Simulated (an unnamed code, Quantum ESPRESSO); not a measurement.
# STM maps of black phosphorene, 1 layer, part 4 of 4

Wanted: constant-height and constant-current maps of black phosphorene, 1 layer.

Quantum ESPRESSO 7.5; plane-wave DFT, LDA, GBRV ultrasoft pseudopotentials; geometry and cross-check by the unnamed code with PAW datasets.

So far. Step 2 (Geometry from the unnamed code): The relaxation lowers the energy by 25 meV an atom. Step 4 (Electrostatic potential): The vacuum is flat to 0.1 meV/Å, so its level is well defined. Inside the slab the curve depends on the local part of the pseudopotentials; only the vacuum level has a meaning of its own.

### Step 10. Cross-check with the unnamed code

A second code with its own PAW datasets, on the same atoms.

Level of this step: plane-wave DFT, PBE, unnamed-code PAW (unnamed code).

input.yaml reads:

```yaml
crystal:
  lattice:
    - [4.62, 0.0, 0.0]
    - [0.0, 3.3, 0.0]
    - [0.0, 0.0, 18.24]
  atoms:
    - { symbol: P, position: [0.0886551166, 0.0, 0.4422064348] }
    - { symbol: P, position: [0.4111579364, 0.5, 0.4422113048] }
    - { symbol: P, position: [0.9113448834, 0.0, 0.5577935652] }
    - { symbol: P, position: [0.5888420636, 0.5, 0.5577886952] }
kpoints:
  mp_grid: { grid: [14, 20, 1] }
hamiltonian:
  xc: pbe
scf:
  occupations: { method: fermi_dirac, width: 0.05 }
  convergence: { dr2_threshold: 1.0e-08 }
output:
  band_densities:
    - { e_range: [-1.0, 0.0] }
    - { e_range: [0.0, 1.0] }
    - { e_range: [-0.3, 0.0] }
    - { e_range: [0.0, 2.2] }
  write_potential: true
  write_density: true
  volumetric_format: npy
```

Started as:

```console
$ dft run input.yaml --threads 2 --pin off --max-ram 4096MiB --backend cpu --events-out ev --progress --plain --runs-dir out
```

Numbers of over 12 decimals in the logs are rounded to 6 here.

Log:

```text
[...]
Crystal: 4 atoms, lattice volume = 278.087 Å³
Basis set: ecut = 420 eV, 5497 PW (Γ)
Bands: 14, of which v1, the nominal top of the filled ones, is band 10 counted from 1 (9 counted from 0)
Symmetry: 4 space group operations
[...]
k-points: 88 of 280
[...]
SCF iter   1: F=—  HF=-3022.657687 eV  |F-HF|=—  |Δ(HF+E_count)|=         —  Δρ=1.37e-3  dr2=7.96e-3  ethr=1.77e-3  ⟨swp⟩=9.9  Hψ=11051  notcnv=0
[...]
SCF iter   6: F=-3022.656693 eV  HF=-3022.656693 eV  |F-HF|=4.30e-9  |Δ(HF+E_count)|=   3.84e-7  Δρ=1.24e-6  dr2=7.89e-9  ethr=5.00e-11  ⟨swp⟩=4.0  Hψ=6032  notcnv=0
SCF 1 converged in 6 iterations: F = -3022.656693 eV  dr2 = 7.89e-9
[...]
NSCF: frozen V_eff on 65 k-points
[...]
SCF converged after 6 iterations
Free energy (F): -3022.656693 eV
[...]
Internal energy: -3022.656690 eV  (E = F + TS)
E sigma→0 (E₀):  -3022.656691 eV
Entropy (-TS):   -0.000004 eV (-0.001 meV/atom)
Fermi energy:    -1.264162 eV
[...]
--- Band table (eV; the first three rows and the last of 88) ---
  k-point 0: bands = [... 6 lower, -5.0333, -3.4598, -3.3804, -1.7240, -0.8362, -0.0829, 0.9405, 1.5874]
  k-point 1: bands = [... 6 lower, -5.2247, -3.6602, -3.3679, -1.7239, -0.8083, 0.1834, 1.2043, 1.4051]
  k-point 2: bands = [... 6 lower, -5.6831, -4.1102, -3.3346, -1.7463, -0.7252, 0.8897, 0.9600, 1.8371]
  k-point 87: bands = [... 6 lower, -6.2799, -6.2782, -2.8317, -2.8288, 0.6481, 0.6519, 2.0954, 2.0971]
--- Band densities, each state counted as filled ---
  window                                       electrons  max residual (eV)  cut levels
  e_range: [-1, 0]                              0.250000             2.6e-5           0
  e_range: [0, 1]                               0.635714             2.9e-4           0
  e_range: [-0.3, 0]                            0.000000                  -           0
  e_range: [0, 2.2]                             3.900000             3.4e-4           0
```

It took 11 s on 2 threads of Intel Xeon 6975P-C (Granite Rapids), shared host; peak memory 0.72 GiB.

Numbers from this step:

| Item | Value |
| --- | --- |
| free energy | -3022.6567 eV |
| Fermi energy | -1.264 eV |
| gap by band count | 0.8877 eV |
| corrugation, -1 to 0 eV, current set at 3.5 Å | 1.505 Å |
| decay constant κ of the states from -1 to 0 eV (the density falls as exp(−2κz)) | 1.427 Å⁻¹ |
| apparent barrier height (κ/0.512)², -1 to 0 eV | 7.755 eV |
| corrugation, 0 to 1 eV, current set at 2.5 Å | 0.6351 Å |
| corrugation, 0 to 1 eV, current set at 3.5 Å | 0.3430 Å |
| decay constant κ of the states from 0 to 1 eV (the density falls as exp(−2κz)) | 1.015 Å⁻¹ |
| apparent barrier height (κ/0.512)², 0 to 1 eV | 3.926 eV |
| corrugation, 0 to 2.2 eV, current set at 2.5 Å | 0.6408 Å |
| corrugation, 0 to 2.2 eV, current set at 3.5 Å | 0.3196 Å |
| decay constant κ of the states from 0 to 2.2 eV (the density falls as exp(−2κz)) | 0.9828 Å⁻¹ |
| apparent barrier height (κ/0.512)², 0 to 2.2 eV | 3.680 eV |

Tip height over the top atom over a1 and a2. Window -1 to 0 eV about the Fermi level; constant current, set by the mean density at 3.5 Å.

Values in Å, 12 rows by 16 columns, each cell a mean:
```
3.67 3.57 3.40 3.08 2.44 2.66 3.18 3.39 3.49 3.52 3.52 3.53 3.58 3.64 3.69 3.70
3.64 3.54 3.35 3.01 2.48 2.87 3.27 3.45 3.54 3.56 3.55 3.54 3.57 3.63 3.67 3.68
3.59 3.48 3.28 2.88 2.56 3.05 3.36 3.52 3.59 3.61 3.59 3.56 3.56 3.59 3.63 3.63
3.53 3.41 3.17 2.68 2.67 3.17 3.44 3.58 3.65 3.66 3.63 3.59 3.55 3.56 3.58 3.58
3.47 3.33 3.04 2.44 2.78 3.25 3.49 3.62 3.68 3.69 3.66 3.61 3.55 3.53 3.53 3.53
3.44 3.29 2.95 2.28 2.83 3.28 3.51 3.64 3.70 3.71 3.68 3.62 3.55 3.51 3.51 3.50
3.45 3.30 2.99 2.34 2.81 3.27 3.50 3.63 3.69 3.70 3.67 3.62 3.55 3.52 3.52 3.51
3.50 3.37 3.10 2.56 2.73 3.21 3.46 3.60 3.67 3.68 3.65 3.60 3.55 3.54 3.55 3.55
3.56 3.45 3.23 2.79 2.61 3.12 3.40 3.55 3.62 3.64 3.61 3.58 3.56 3.58 3.60 3.61
3.62 3.51 3.32 2.95 2.52 2.97 3.31 3.48 3.56 3.59 3.57 3.55 3.57 3.61 3.65 3.66
3.65 3.56 3.38 3.05 2.45 2.77 3.22 3.42 3.51 3.54 3.53 3.54 3.58 3.64 3.68 3.69
3.67 3.58 3.41 3.09 2.44 2.60 3.16 3.38 3.48 3.51 3.51 3.53 3.58 3.65 3.70 3.71
```
Columns: a1 from 0 to 0.969; rows upwards: a2 from 0 to 0.958.

Tip height over the top atom over a1 and a2. Window 0 to 1 eV about the Fermi level; constant current, set by the mean density at 2.5 Å.

Ten even steps from '0' (2.09 Å) to '9' (2.72 Å):
```
54321000001123456678899999999876
54321000001123456678899999999876
54321000000123456678899999999876
64321100000123456678899999999876
65322100000123456678899999999876
65432100000123456678899999999876
65432100000122356678999999998876
65432100000112345678999999998876
65432100000012345678999999998876
65432110000012345678999999998876
65432110000012345678999999998876
65432110000012345678999999998876
65432110000012345678999999998876
65432110000012345678999999998876
65432100000012345678999999998876
65432100000112345678999999998876
65432100000122356678999999998876
65432100000123456678899999999876
65322100000123456678899999999876
64321100000123456678899999999876
54321000000123456678899999999876
54321000001123456678899999999876
54321000001123456678899999999876
54321000001123456678899999999876
```
Columns: a1 from 0 to 0.969; rows upwards: a2 from 0 to 0.958.

### Step 11. Self-consistent run, with ecutwfc = 32, ecutrho = 256 and K_POINTS = [4, 4, 1]

How much does a setting matter? One run is repeated with a change.

Level of this step: plane-wave DFT, LDA, GBRV ultrasoft pseudopotentials (Quantum ESPRESSO 7.5).

scf.w0.in reads:

```
&control
  prefix = 'scf.w0'
  outdir = './out'
  pseudo_dir = './pseudo'
  calculation = 'scf'
  tprnfor = .true.
/
&system
  ibrav = 0
  nat = 4
  ntyp = 1
  ecutwfc = 32
  ecutrho = 256
  occupations = 'smearing'
  smearing = 'gaussian'
  degauss = 0.01
/
&electrons
  conv_thr = 1e-07
  mixing_beta = 0.4
  electron_maxstep = 120
  mixing_mode = 'local-TF'
/
ATOMIC_SPECIES
  P   30.9738  p_lda_v1.5.uspp.F.UPF
CELL_PARAMETERS angstrom
  4.62000000000000 0.00000000000000 0.00000000000000
  0.00000000000000 3.30000000000000 0.00000000000000
  0.00000000000000 0.00000000000000 18.24000000000000
ATOMIC_POSITIONS crystal
  P   0.088655116625 0.000000000000 0.442206434762
  P   0.411157936448 0.500000000000 0.442211304840
  P   0.911344883375 0.000000000000 0.557793565238
  P   0.588842063552 0.500000000000 0.557788695160
K_POINTS automatic
  4 4 1 0 0 0
```

Started as:

```console
$ OMP_NUM_THREADS=1 mpirun -n 2 pw.x -nk 1 -in scf.w0.in > scf.w0.out
```

Log:

```text
[banner, memory and clock lines left out]
Program PWSCF v.7.5 starts
[citation notice left out]

[...]
Message from routine setup:
[...]
bravais-lattice index     =            0
     lattice parameter (alat)  =       8.7305  a.u.
     unit-cell volume          =    1876.6244 (a.u.)^3
     number of atoms/cell      =            4
     number of atomic types    =            1
     number of electrons       =        20.00
     number of Kohn-Sham states=           14
     kinetic-energy cutoff     =      32.0000  Ry
     charge density cutoff     =     256.0000  Ry
     scf convergence threshold =      1.0E-07
     mixing beta               =       0.4000
     number of iterations used =            8  local-TF  mixing
     Exchange-correlation=  SLA  PZ   NOGX NOGC
                           (   1   1   0   0   0   0   0)

[...]
PseudoPot. # 1 for P  read from file:
     ./pseudo/p_lda_v1.5.uspp.F.UPF
     Pseudo is Ultrasoft + core correction, Zval =  5.0
     Generated by new atomic code, or converted to UPF format
     Using radial grid of  903 points,  6 beta functions with:
                l(1) =   0
                l(2) =   0
                l(3) =   1
                l(4) =   1
                l(5) =   2
                l(6) =   2
     Q(r) pseudized with  8 coefficients,  rinner =    1.300   1.300   1.300
                                                       1.300   1.300

     atomic species   valence    mass     pseudopotential
     P                 5.00    30.97380     P ( 1.00)

      4 Sym. Ops., with inversion, found

[...]
number of k points=     9  Gaussian smearing, width (Ry)=  0.0100
[...]
Dense  grid:   129825 G-vectors     FFT dimensions: (  45,  32, 180)

     Smooth grid:    45901 G-vectors     FFT dimensions: (  32,  24, 125)

     Initial potential from superposition of free atoms

     starting charge      19.9994, renormalised to      20.0000

     negative rho (up, down):  3.522E-05 0.000E+00
     Starting wfcs are   16 randomized atomic wfcs

     Self-consistent Calculation

     iteration #  1     ecut=    32.00 Ry     beta= 0.40
     Davidson diagonalization with overlap
     ethr =  1.00E-02,  avg # of iterations =  2.9

     Threshold (ethr) on eigenvalues was too large:
     Diagonalizing with lowered threshold

     Davidson diagonalization with overlap
     ethr =  3.11E-04,  avg # of iterations =  2.2

     total energy              =     -62.21306862 Ry
     estimated scf accuracy    <       0.06485370 Ry

     iteration #  2     ecut=    32.00 Ry     beta= 0.40
[...]
total energy              =     -62.20198564 Ry
     estimated scf accuracy    <       0.03364251 Ry

     iteration #  3     ecut=    32.00 Ry     beta= 0.40
[...]
total energy              =     -62.20393147 Ry
     estimated scf accuracy    <       0.00160672 Ry

     iteration #  4     ecut=    32.00 Ry     beta= 0.40
[...]
total energy              =     -62.20402141 Ry
     estimated scf accuracy    <       0.00095502 Ry

     iteration #  5     ecut=    32.00 Ry     beta= 0.40
[...]
total energy              =     -62.20407104 Ry
     estimated scf accuracy    <       0.00034333 Ry

     iteration #  6     ecut=    32.00 Ry     beta= 0.40
[...]
negative rho (up, down):  8.834E-08 0.000E+00

[...]
total energy              =     -62.20414832 Ry
     estimated scf accuracy    <       0.00022281 Ry

     iteration #  7     ecut=    32.00 Ry     beta= 0.40
[...]
negative rho (up, down):  2.390E-04 0.000E+00

[...]
total energy              =     -62.20418869 Ry
     estimated scf accuracy    <       0.00006017 Ry

     iteration #  8     ecut=    32.00 Ry     beta= 0.40
[...]
negative rho (up, down):  5.913E-04 0.000E+00

[...]
total energy              =     -62.20426019 Ry
     estimated scf accuracy    <       0.00002052 Ry

     iteration #  9     ecut=    32.00 Ry     beta= 0.40
[...]
negative rho (up, down):  2.207E-04 0.000E+00

[...]
total energy              =     -62.20426644 Ry
     estimated scf accuracy    <       0.00000223 Ry

     iteration # 10     ecut=    32.00 Ry     beta= 0.40
[...]
negative rho (up, down):  1.469E-04 0.000E+00

[...]
total energy              =     -62.20426814 Ry
     estimated scf accuracy    <       0.00000073 Ry

     iteration # 11     ecut=    32.00 Ry     beta= 0.40
[...]
negative rho (up, down):  1.655E-04 0.000E+00

[...]
End of self-consistent calculation

          k = 0.0000 0.0000 0.0000 (  5767 PWs)   bands (ev):

   -16.8370 -14.3814 -11.0403  -7.5747  -6.5918  -6.4341  -5.2147  -3.6393
    -3.6061  -1.8971  -1.0974  -0.3641   0.6710   1.3744

          k = 0.0000 0.3500 0.0000 (  5707 PWs)   bands (ev):

   -16.1009 -13.6101 -11.5961  -7.9804  -7.2135  -7.0575  -5.7962  -5.0008
    -3.5132  -2.3057  -0.7354  -0.4343   1.3659   1.5346

[...]
the Fermi energy is    -1.4973 ev

!    total energy              =     -62.20426828 Ry
     estimated scf accuracy    <       0.00000004 Ry
     smearing contrib. (-TS)   =      -0.00000013 Ry
     internal energy E=F+TS    =     -62.20426816 Ry

     The total energy is F=E-TS. E is the sum of the following terms:
     one-electron contribution =    -307.37954918 Ry
     hartree contribution      =     157.01502300 Ry
     xc contribution           =     -23.56174065 Ry
     ewald contribution        =     111.72199868 Ry

     convergence has been achieved in  11 iterations

     negative rho (up, down):  1.655E-04 0.000E+00

     Forces acting on atoms (cartesian axes, Ry/au):

     atom    1 type  1   force =     0.00288475    0.00000000    0.01001565
     atom    2 type  1   force =    -0.00270731    0.00000000    0.00992221
     atom    3 type  1   force =    -0.00288475    0.00000000   -0.01001565
     atom    4 type  1   force =     0.00270731    0.00000000   -0.00992221

     Total force =     0.020708     Total SCF correction =     0.000408

[...]
```

Hardware: 2 MPI ranks.

The changed values were drawn from a wide range, not chosen for quality; the comparison shows what they did here together.

Beside the run it was changed from:

| quantity | this run | unchanged run | difference |
| --- | --- | --- | --- |
| free energy (eV) | -846.3322 | -846.4421 | 0.11 |
| SCF iterations | 11 | 11 |  |

The free energy moves by +27 meV an atom.

### Step 12. Outcome

```yaml
corrugation_minus_1_to_0_ev_current_set_at_3p5_a: 1.46 Å
corrugation_0_to_1_ev_current_set_at_2p5_a: 0.56 Å
corrugation_0_to_1_ev_current_set_at_3p5_a: 0.33 Å
corrugation_0_to_2p2_ev_current_set_at_2p5_a: 0.59 Å
corrugation_0_to_2p2_ev_current_set_at_3p5_a: 0.32 Å
```

In words: The largest range of heights, 1.46 Å, belongs to the window -1 to 0 eV. For filled states (-1 to 0 eV) the brightest point lies 0.2 Å, in the plane, from a top P atom, and the map's contrast (largest over least) is 79. For empty states (0 to 1 eV) the brightest point lies 0.7 Å, in the plane, from a top P atom, and the map's contrast (largest over least) is 2.9. A free electron at the Fermi level would decay with κ = 0.512 √4.82 = 1.12 1/Å; the first window decays with 1.48 1/Å, as deeper states and momentum along the surface both add to κ. Corrugations from the two codes differ by at most 0.08 Å. The unnamed code ran under PBE. The images are Tersoff-Hamann maps for an s-wave tip at heights below those of a real microscope, with no tip-induced band bending. The Fermi level lies inside the gap, where the smearing puts it; windows count from there.

[Logs are printed without paths, hosts, clocks, repeated set-up lines and the standing remarks that a program may print on its own settings, such as how far it seeks lower states.]

[Hosts, paths, dates, database ids (printed as entryN), source tags and the programs' standing remarks are cut or masked in the printed files.]

[Maps of the electrostatic potential energy from the unnamed code leave out the sawtooth potential of an applied field or a dipole correction, so their vacuum need not be flat; planar profiles and work functions include it.]
